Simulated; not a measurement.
**Al5InSb5As (zincblende [001] superlattice): converging the G0W0 gap**

Wanted: a G0W0 gap for Al5InSb5As (zincblende [001] superlattice) that is converged in bands and cutoff, or an estimate of the limit.

Program: an electronic-structure code. Level of theory: G0W0 on PBEsol, plane waves, PAW; PAW set soft_1. Results are calculated unless marked as measured.

## 1. Starting point

The cell holds 12 atoms: 1 In, 1 As, 5 Al and 5 Sb. Cell: a = 4.352 Å, b = 4.340 Å, c = 18.379 Å, α = 90.0°, β = 90.0°, γ = 90.0°. It derives from InAs. Regions: InAs, 2 atoms (1 In and 1 As); AlSb, 10 atoms (5 Al and 5 Sb). The structure's axis is c.

The structure was relaxed with PBEsol. The runs that relaxed it are not among those shown. Spin-orbit coupling is left out unless a step names it.

## 2. 366 empty bands, screening to 60 eV

G0W0 replaces the xc potential by the self-energy, built once from these orbitals. Only a window of levels is corrected, while the sums run over the empty bands that the input names. This step takes PAW set soft_1 files.

The input, input.yaml:

```yaml
crystal:
  lattice:
    - [4.352056183, 0.0, 0.0]
    - [0.0, 4.3397031187, 0.0]
    - [0.0, 0.0, 18.3785229519]
  atoms:
    - { symbol: In, position: [0.0, 0.0, 0.0503056873] }
    - { symbol: As, position: [0.5, 0.0, 0.1330910919] }
    - { symbol: Al, position: [0.5, 0.5, 0.203029881] }
    - { symbol: Sb, position: [0.0, 0.5, 0.2861740372] }
    - { symbol: Al, position: [0.0, 0.0, 0.369987771] }
    - { symbol: Sb, position: [0.5, 0.0, 0.4536652092] }
    - { symbol: Al, position: [0.5, 0.5, 0.5376318396] }
    - { symbol: Sb, position: [0.0, 0.5, 0.6212520614] }
    - { symbol: Al, position: [0.0, 0.0, 0.7052710812] }
    - { symbol: Sb, position: [0.5, 0.0, 0.7889160598] }
    - { symbol: Al, position: [0.5, 0.5, 0.8730585887] }
    - { symbol: Sb, position: [0.0, 0.5, 0.9556344932] }
kpoints:
  mp_grid: { grid: [4, 4, 2] }
hamiltonian:
  xc: pbesol
  pseudopotentials: { kind: paw, paw: { folder: soft_1 }, xc_functional: pbe }
scf:
  occupations: { method: fixed }
gw:
  n_empty_bands: 366
  ecut_chi: 60
  qp_bands: [v4, c4]
  qp_kpoints: band_edges
  screening: { model: contour_deformation }
```

Started as:

```console
$ dft run input.yaml --threads 3 --pin off --max-ram 92160MiB --backend cuda --events-out ev --progress --plain --runs-dir out --devices 1 --max-vram 13GiB
```

Numbers of over 12 decimals in the logs are rounded to 6 here.

The log of the run:

```text
GPUs: using 1 of 1 available (devices: 1).
Engine: dft, x86_64-unknown-linux-gnu
Pseudopotentials: kind: paw
Pseudopotential: In, paw, valence charge 13, recommended cutoff 420 eV (normal), soft_1/In.paw
Pseudopotential: As, paw, valence charge 15, recommended cutoff 420 eV (normal), soft_1/As.paw
Pseudopotential: Al, paw, valence charge 3, recommended cutoff 420 eV (normal), soft_1/Al.paw
Pseudopotential: Sb, paw, valence charge 15, recommended cutoff 420 eV (normal), soft_1/Sb.paw
Functional definition: PBEsol
  exchange = pbesol_x
  correlation = pbesol_c
device memory: the entry about to start is reckoned to put 4.6 GiB on a device that reports 48.1 GiB free (of which the cap on the GPU budget leaves the run 13.0 GiB)
GPU FFT provider: cuFFT
GPU libraries: cuBLAS 13.8.2, cuFFT 12.4.0, cuSOLVER 12.3.4
Crystal: 12 atoms, lattice volume = 347.108 Å³
Basis set: ecut = 420 eV, 6789 PW (Γ)
Bands: 71, of which v1, the nominal top of the filled ones, is band 59 counted from 1 (58 counted from 0)
Symmetry: 4 space group operations
Space group: Pmm2 (ITA 25), of the structure as read, at distance tolerance 7.0e-5 Å
k-points: 18 of 32
Non-local potential: In, projectors of the file, l = 0: 2, l = 1: 2, l = 2: 2, l = 3: 1
Non-local potential: As, projectors of the file, l = 0: 2, l = 1: 2, l = 2: 3, l = 3: 1
Non-local potential: Al, projectors of the file, l = 0: 2, l = 1: 2, l = 2: 1
Non-local potential: Sb, projectors of the file, l = 0: 2, l = 1: 2, l = 2: 2, l = 3: 1
PAW form: soft (Blöchl's): semilocal exchange-correlation on the pseudo side does not see the compensation charge
PAW frozen core: In, regenerated for the run's functional, and the local potential with it (the file was generated under x = pbe(κ = 0.804, μ = 0.219515), c = pbe(β = 0.066725))
PAW frozen core: As, regenerated for the run's functional, and the local potential with it (the file was generated under x = pbe(κ = 0.804, μ = 0.219515), c = pbe(β = 0.066725))
PAW frozen core: Al, regenerated for the run's functional, and the local potential with it (the file was generated under x = pbe(κ = 0.804, μ = 0.219515), c = pbe(β = 0.066725))
PAW frozen core: Sb, regenerated for the run's functional, and the local potential with it (the file was generated under x = pbe(κ = 0.804, μ = 0.219515), c = pbe(β = 0.066725))
PAW one-centre angular grid: In, 590 points (default); XC on 64 Gauss nodes
PAW one-centre angular grid: As, 590 points (default); XC on 64 Gauss nodes
PAW one-centre angular grid: Al, 110 points (default); XC on 64 Gauss nodes
PAW one-centre angular grid: Sb, 590 points (default); XC on 64 Gauss nodes
Initial density: superposition of atomic densities (chi_scale 0.1, normalization cell, long waves kept (reshape's long-wave potential 0.26 eV rms))
Initial wavefunctions: pseudopotential atomic-orbital guess
GPU buffer pool allocated for 112500 grid points (all kernels)
GPU transforms: local potential and band sums: pruned to the plane-wave sphere, on 30×30×125
Functional: x = pbesol(κ = 0.804, μ = 0.123457), c = pbesol(β = 0.046)
SCF iter   1: F=—  HF=-45004.096500 eV  |F-HF|=—  |Δ(HF+E_count)|=         —  Δρ=2.81e-2  dr2=3.40e0  ethr=3.10e-3  ⟨swp⟩=5.0  Hψ=4321  notcnv=0  defer=142
preconditioner: auto → Resta (q_TF=auto, 2.279 Å⁻¹)  ε∞=3.8  [insulator: Δε(μ)=1.037 eV  Ē_g=9.122 eV  n_scr=76 (ndim 8)  ℏωp=15.2 eV  f_vac=0.000  ε∞_Penn≈3.8]
SCF iter   2: F=—  HF=-45003.656050 eV  |F-HF|=—  |Δ(HF+E_count)|=   4.40e-1  Δρ=1.67e-2  dr2=1.02e0  ethr=2.88e-3  ⟨swp⟩=2.3  Hψ=1549  notcnv=0  defer=158
SCF iter   3: F=—  HF=-45003.499172 eV  |F-HF|=—  |Δ(HF+E_count)|=   1.57e-1  Δρ=4.81e-3  dr2=5.68e-1  ethr=8.67e-4  ⟨swp⟩=3.1  Hψ=1479  notcnv=0  defer=172
SCF iter   4: F=—  HF=-45003.438917 eV  |F-HF|=—  |Δ(HF+E_count)|=   6.03e-2  Δρ=1.12e-3  dr2=8.21e-3  ethr=4.81e-4  ⟨swp⟩=2.6  Hψ=1509  notcnv=0  defer=170
SCF iter   5: F=—  HF=-45003.443800 eV  |F-HF|=—  |Δ(HF+E_count)|=   4.88e-3  Δρ=4.20e-4  dr2=1.03e-3  ethr=6.96e-6  ⟨swp⟩=2.7  Hψ=2376  notcnv=0  defer=180
SCF iter   6: F=—  HF=-45003.444566 eV  |F-HF|=—  |Δ(HF+E_count)|=   7.65e-4  Δρ=1.10e-4  dr2=1.84e-4  ethr=8.77e-7  ⟨swp⟩=2.0  Hψ=2275  notcnv=0  defer=180
SCF iter   7: F=—  HF=-45003.444545 eV  |F-HF|=—  |Δ(HF+E_count)|=   2.02e-5  Δρ=4.85e-5  dr2=2.37e-5  ethr=1.56e-7  ⟨swp⟩=2.0  Hψ=2237  notcnv=0  defer=138
SCF iter   8: F=—  HF=-45003.444553 eV  |F-HF|=—  |Δ(HF+E_count)|=   7.54e-6  Δρ=1.69e-5  dr2=4.09e-6  ethr=2.01e-8  ⟨swp⟩=2.0  Hψ=1544  notcnv=0  defer=112
SCF iter   9: F=—  HF=-45003.444554 eV  |F-HF|=—  |Δ(HF+E_count)|=   7.56e-7  Δρ=6.60e-6  dr2=4.51e-7  ethr=3.47e-9  ⟨swp⟩=2.0  Hψ=2238  notcnv=0  defer=112
SCF iter  10: F=-45003.444554 eV  HF=-45003.444554 eV  |F-HF|=2.50e-8  |Δ(HF+E_count)|=   1.21e-7  Δρ=2.29e-6  dr2=3.35e-8  ethr=8.47e-11  ⟨swp⟩=12.6  Hψ=5720  notcnv=0
SCF 1 converged in 10 iterations: F = -45003.444554 eV  dr2 = 3.35e-8
  greatest PAW one-centre occupation: 0.999 electrons in one spin orbital (limit 2), on the As atom at site 1 (counted from 0), in its partial waves of l = 2
device memory: the entry about to start is reckoned to put 5.6 GiB (of the 5.8 GiB reckoned in all, the device holds 0.2 GiB already) on a device that reports 52.7 GiB free (of which the cap on the GPU budget leaves the run 12.8 GiB)
NSCF: frozen V_eff on 18 k-points
the band table was solved once the SCF had ended and its energy, with any forces and stress, was formed, with the checks that follow a solve (5100 applications of the Hamiltonian). They found nothing against the state; the energy, forces and stress were not computed again (output.eigenvalues in the input reference)
device memory: the entry about to start is reckoned to put 7.4 GiB on a device that reports 52.8 GiB free (of which the cap on the GPU budget leaves the run 13.0 GiB)
NSCF: frozen V_eff on 18 k-points
G₀W₀ screening: q 1/18
[... further progress lines ...]
SCF converged after 10 iterations
Free energy (F): -45003.444554 eV
Harris-Foulkes:  -45003.444554 eV  (|F-HF|=2.50e-8)
Internal energy: -45003.444554 eV  (E = F + TS)
E sigma→0 (E₀):  -45003.444554 eV
Fermi energy:    6.459082 eV
--- Per-component energies (eV) ---
  E_band       = -1360.736435
  E_kinetic    = 1247.873109
  E_local      = -14327.038459  (includes V_loc(G=0)·N_el)
  E_nonlocal   = 1954.157436
  E_hartree    = 6372.323269
  E_xc         = -881.946958
  E_vxc        = -754.962045  (∫ρ·V_xc dr)
  E_paw        = -30749.254339  (= ΣΔE_a)
  E_vpaw       = -2225.408670  (= ΣTr[D̂ρ^β])
  E_aug_tail   = 0.000773  (compensation charges beyond the density's cutoff)
  E_ewald      = -8622.516690
  E_core_change = 2.957304  (= ΣΔE_core)
  E_smearing   = -0.000000  (= −TS)
  E_closure    = -0.000000  (closes the sum)
  Σ components = -45003.444554   (vs F -45003.444554, Δ=0.00e0)
--- Band table (eV; the first three rows and the last of 18) ---
  k-point 0: bands = [... 55 lower, 5.7572, 6.2922, 6.3593, 6.4591, 7.2750, 7.5771, 7.6641, 7.7797, ... 8 higher]
  k-point 1: bands = [... 55 lower, 6.0345, 6.0536, 6.1169, 6.3088, 7.4161, 7.5396, 7.8706, 7.9765, ... 8 higher]
  k-point 2: bands = [... 55 lower, 5.6588, 5.6679, 5.7621, 6.1473, 7.7402, 8.0352, 8.2114, 8.3871, ... 8 higher]
  k-point 17: bands = [... 55 lower, 3.9835, 3.9900, 4.0213, 4.0853, 7.9479, 7.9622, 7.9695, 8.0624, ... 8 higher]
--- G₀W₀: contour deformation, 7 samples at zero and on the imaginary axis and 1 off it, 32 q-points, 366 empty bands' worth ---
  eigenvalues of the whole cell's RPA ε∞ on this k-mesh (on a slab, of 1 + 4πα/V) = 13.8138, 17.9713, 18.5741; static W/v taken at q = 0 is 0.050534
  gw.qp_kpoints: band_edges: 12 of 18 stored k-points solved, in 1 pass; an edge of the gap read off the rows below is read off those points alone
    valence top: of the k-points left out ik 8 came nearest to being solved in a further pass, in band 59 (counted from 1, as in the quasiparticle table): it holds the edge there only if its correction is more favourable than any solved in that band by at least 0.976 eV; those differ by 0.153 eV
    conduction bottom: of the k-points left out ik 11 came nearest to being solved in a further pass, in band 60 (counted from 1, as in the quasiparticle table): it holds the edge there only if its correction is more favourable than any solved in that band by at least 0.602 eV; those differ by 0.260 eV
    ik  band        ε_KS         Σx   Σc(E_QP)       V_xc       Z   E_QP_lin       E_QP  E_QP is
     0    56      5.7572   -14.2247     1.3398   -12.7022  0.7548     5.5738     5.5745  root
     0    57      6.2922   -14.1455     0.8021   -13.2533  0.7661     6.2019     6.2021  root
     0    58      6.3593   -14.7790     1.1650   -13.4854  0.7630     6.2304     6.2307  root
     0    59      6.4591   -14.7009     1.1149   -13.4690  0.7642     6.3419     6.3421  root
     0    60      7.2750    -8.6264    -3.2440   -12.2910  0.7710     7.6992     7.6955  root
     0    61      7.5771    -6.5606    -3.5057   -10.3506  0.7715     7.8630     7.8614  root
     0    62      7.6641    -6.1798    -3.5463    -9.9687  0.7695     7.9079     7.9067  root
     0    63      7.7797    -6.4873    -3.4949   -10.2340  0.7697     8.0328     8.0315  root
     1    56      6.0345   -14.4542     1.2566   -13.0334  0.7584     5.8698     5.8703  root
     1    57      6.0536   -14.6961     1.2619   -13.2860  0.7581     5.9049     5.9053  root
     1    58      6.1169   -14.4071     1.2036   -13.0488  0.7607     5.9617     5.9622  root
     1    59      6.3088   -14.4885     1.1285   -13.2346  0.7625     6.1830     6.1833  root
     1    60      7.4161    -6.2581    -3.4474    -9.9323  0.7698     7.6440     7.6430  root
     1    61      7.5396    -6.2166    -3.4471    -9.8857  0.7720     7.7626     7.7616  root
     1    62      7.8706    -6.4642    -3.5416   -10.2673  0.7667     8.1336     8.1321  root
     1    63      7.9765    -7.1174    -3.4796   -10.8942  0.7675     8.2755     8.2736  root
     2    56      5.6588   -14.4293     1.4284   -12.8055  0.7537     5.4625     5.4633  root
     2    57      5.6679   -14.3254     1.1490   -13.0248  0.7578     5.5158     5.5162  root
     2    58      5.7621   -14.1637     1.0899   -12.9289  0.7596     5.6169     5.6173  root
     2    59      6.1473   -14.7777     1.2674   -13.3605  0.7598     5.9971     5.9975  root
     2    60      7.7402    -8.8029    -3.2784   -12.5042  0.7702     8.1669     8.1631  root
     2    61      8.0352    -6.1447    -3.6151   -10.0149  0.7685     8.2917     8.2902  root
     2    62      8.2114    -8.1464    -3.5161   -12.0797  0.7664     8.6327     8.6286  root
     2    63      8.3871    -6.3244    -3.6996   -10.2995  0.7638     8.6646     8.6627  root
[...]
17    56      3.9835   -13.9667     1.9575   -11.7126  0.7279     3.6841     3.6868  root
    17    57      3.9900   -13.7611     1.9027   -11.5693  0.7286     3.6981     3.7009  root
    17    58      4.0213   -13.8076     1.9076   -11.6140  0.7277     3.7326     3.7353  root
    17    59      4.0853   -13.8632     1.8249   -11.7720  0.7326     3.8168     3.8190  root
    17    60      7.9479    -5.6660    -3.5317    -9.3934  0.7716     8.1444     8.1436  root
    17    61      7.9622    -5.7584    -3.5284    -9.4847  0.7718     8.1610     8.1602  root
    17    62      7.9695    -6.0159    -3.5032    -9.7277  0.7733     8.1791     8.1781  root
    17    63      8.0624    -7.4849    -3.4149   -11.2140  0.7701     8.3788     8.3766  root
```

Run time: 65 s. Hardware: 1 × NVIDIA H100 80GB HBM3 (shared by 6 runs) with 3 threads of AMD EPYC 7R13 (Zen 3), shared host; peak memory 2.5 GiB.

The column dr2 measures how far the density is from self-consistency, as an energy; F and HF (Harris–Foulkes) agree once it is small.

This step gave:

- bands summed: 425
- RPA ε∞ on this mesh (eigenvalues): 13.81, 17.97, 18.57
- plane waves in the screening matrix: 347
- q-points in the mesh: 32
- G0W0 gap on the mesh: 1.301 eV
- k of the valence top: 0, 0, 0
- k of the conduction bottom: 0, 0, -0.5
- starting gap on the mesh: 0.8159 eV
- Z at the valence top: 0.7642
- Z at the conduction bottom: 0.7698
- least direct G0W0 gap on the computed points: 1.353 eV

The gap on the mesh goes from 0.82 eV to 1.30 eV, a correction of +0.48 eV, though a band edge has moved to another state.

## 3. 1447 empty bands, screening to 150 eV

Another rung: the empty bands reach about as high as the screening cutoff, so the two stay in balance.

Changes to input.yaml since step 2:

```diff
@@ -26,4 +26,4 @@
 gw:
-  n_empty_bands: 366
-  ecut_chi: 60
+  n_empty_bands: 1447
+  ecut_chi: 150.0
   qp_bands: [v4, c4]
```

The log of the run:

```text
GPUs: using 1 of 1 available (devices: 1).
[...]
GPU FFT provider: cuFFT
GPU libraries: cuBLAS 13.8.2, cuFFT 12.4.0, cuSOLVER 12.3.4
Crystal: 12 atoms, lattice volume = 347.108 Å³
Basis set: ecut = 420 eV, 6789 PW (Γ)
Bands: 71, of which v1, the nominal top of the filled ones, is band 59 counted from 1 (58 counted from 0)
Symmetry: 4 space group operations
[...]
k-points: 18 of 32
[...]
GPU buffer pool allocated for 112500 grid points (all kernels)
[...]
SCF iter   1: F=—  HF=-45004.096500 eV  |F-HF|=—  |Δ(HF+E_count)|=         —  Δρ=2.81e-2  dr2=3.40e0  ethr=3.10e-3  ⟨swp⟩=5.0  Hψ=4321  notcnv=0  defer=142
[...]
SCF iter  10: F=-45003.444554 eV  HF=-45003.444554 eV  |F-HF|=2.50e-8  |Δ(HF+E_count)|=   1.21e-7  Δρ=2.29e-6  dr2=3.35e-8  ethr=8.47e-11  ⟨swp⟩=12.6  Hψ=5720  notcnv=0
SCF 1 converged in 10 iterations: F = -45003.444554 eV  dr2 = 3.35e-8
[...]
NSCF: frozen V_eff on 18 k-points
[...]
G₀W₀ screening: q 1/18
[... further progress lines ...]
SCF converged after 10 iterations
Free energy (F): -45003.444554 eV
[...]
Internal energy: -45003.444554 eV  (E = F + TS)
E sigma→0 (E₀):  -45003.444554 eV
Fermi energy:    6.459082 eV
[...]
--- Band table (eV; the first three rows and the last of 18) ---
  k-point 0: bands = [... 55 lower, 5.7572, 6.2922, 6.3593, 6.4591, 7.2750, 7.5771, 7.6641, 7.7797, ... 8 higher]
  k-point 1: bands = [... 55 lower, 6.0345, 6.0536, 6.1169, 6.3088, 7.4161, 7.5396, 7.8706, 7.9765, ... 8 higher]
  k-point 2: bands = [... 55 lower, 5.6588, 5.6679, 5.7621, 6.1473, 7.7402, 8.0352, 8.2114, 8.3871, ... 8 higher]
  k-point 17: bands = [... 55 lower, 3.9835, 3.9900, 4.0213, 4.0853, 7.9479, 7.9622, 7.9695, 8.0624, ... 8 higher]
[...]
0    56      5.7572   -14.2247     1.0036   -12.7022  0.7528     5.2310     5.2384  root
     0    57      6.2922   -14.1455     0.4183   -13.2533  0.7636     5.8138     5.8182  root
     0    58      6.3593   -14.7790     0.7742   -13.4854  0.7604     5.8335     5.8398  root
     0    59      6.4591   -14.7009     0.7260   -13.4690  0.7618     5.9473     5.9533  root
     0    60      7.2750    -8.6264    -3.5446   -12.2910  0.7695     7.3951     7.3949  root
     0    61      7.5771    -6.5606    -3.7256   -10.3506  0.7703     7.6416     7.6415  root
     0    62      7.6641    -6.1798    -3.7456    -9.9687  0.7684     7.7074     7.7074  root
     0    63      7.7797    -6.4873    -3.6898   -10.2340  0.7686     7.8366     7.8365  root
[...]
17    60      7.9479    -5.6660    -3.7160    -9.3934  0.7706     7.9593     7.9593  root
    17    61      7.9622    -5.7584    -3.7148    -9.4847  0.7708     7.9738     7.9738  root
    17    62      7.9695    -6.0159    -3.7039    -9.7277  0.7723     7.9774     7.9774  root
    17    63      8.0624    -7.4849    -3.6850   -11.2140  0.7685     8.1066     8.1065  root
```

The job ended after 5.4 min (1 × NVIDIA H100 80GB HBM3 (shared by 6 runs) with 3 threads; peak memory 9.9 GiB; 9.3 min of CPU time).

This step gave:

| Quantity | Value |
| --- | --- |
| bands summed | 1506 |
| RPA ε∞ on this mesh (eigenvalues) | 13.81, 17.96, 18.57 |
| plane waves in the screening matrix | 1457 |
| q-points in the mesh | 32 |
| G0W0 gap on the mesh | 1.437 eV |
| k of the valence top | 0, 0, 0 |
| k of the conduction bottom | 0, -0.5, -0.5 |
| starting gap on the mesh | 0.8159 eV |
| Z at the valence top | 0.7618 |
| Z at the conduction bottom | 0.7714 |
| least direct G0W0 gap on the computed points | 1.442 eV |

Against the run with 4×4×2 mesh, 366 empty bands, screening to 60 eV, PAW set soft_1 files, the gap moves by +0.14 eV.

## 4. Convergence and cost

Times are wall times on 1 × NVIDIA H100 80GB HBM3 (shared by 6 runs) with 3 threads of AMD EPYC 7R13 (Zen 3), shared host, good to a factor of about two.

| mesh | files | frequency | bands summed | cutoff (eV) | start (eV) | G0W0 (eV) | time | host memory (GiB) |
| --- | --- | --- | --- | --- | --- | --- | --- | --- |
| 4×4×2 | PAW set soft_1 | contour deformation | 425 | 60 | 0.816 | 1.301 | 65 s | 2.5 |
| 4×4×2 | PAW set soft_1 | contour deformation | 1506 | 150 | 0.816 | 1.437 | 5.4 min | 9.9 |

The parts of the quasiparticle energy at the two band edges (eV; QP = start + Σx + Σc − Vxc):

| run | edge | start | Σx | Σc | Vxc | Z | QP |
| --- | --- | --- | --- | --- | --- | --- | --- |
| 425 bands | valence top | 6.46 | -14.70 | 1.11 | -13.47 | 0.76 | 6.34 |
| 425 bands | conduction bottom | 7.42 | -6.26 | -3.45 | -9.93 | 0.77 | 7.64 |
| 1506 bands | valence top | 6.46 | -14.70 | 0.73 | -13.47 | 0.76 | 5.95 |
| 1506 bands | conduction bottom | 7.28 | -8.80 | -3.54 | -12.44 | 0.77 | 7.39 |

 Where G0W0 reorders the edges (425 bands), the two states listed lie further apart at the start than the starting gap.

## 5. Summary of results

* 425 bands, 60 eV: 1.301 eV
* 1506 bands, 150 eV: 1.437 eV
* mesh and start: 4×4×2, PBEsol

From 425 to 1506 bands the gap moves by +0.14 eV while the time grows 5.0-fold. The states at the edges change along the series or lie close to crossing, so no limit is drawn from it. The 4×4×2 mesh is coarse for this cell (its supercell is 17 Å along the shortest edge). The RPA ε∞ on it, from the PBEsol start, is 13.81, 17.96 and 18.57; such meshes misread the long-range screening, most where the gap is narrow. The many-body steps are scalar-relativistic: spin-orbit coupling is not in them.

[Paths, hosts, dates, memory and timing lines, banners, echoed tables and standing remarks are left out of the program output.]

[Logs are printed without paths, hosts, clocks, repeated set-up lines and the standing remarks that a program may print on its own settings, such as how far it seeks lower states.]

[Runs of the session that timed out or met a known fault of the program may be left out.]

[Cells called generated may have been cut or substituted from an entry of the Crystallography Open Database or the Materials Project.]

[Hosts, paths, dates, database ids (printed as entryN), source tags and the programs' standing remarks are cut or masked in the printed files.]
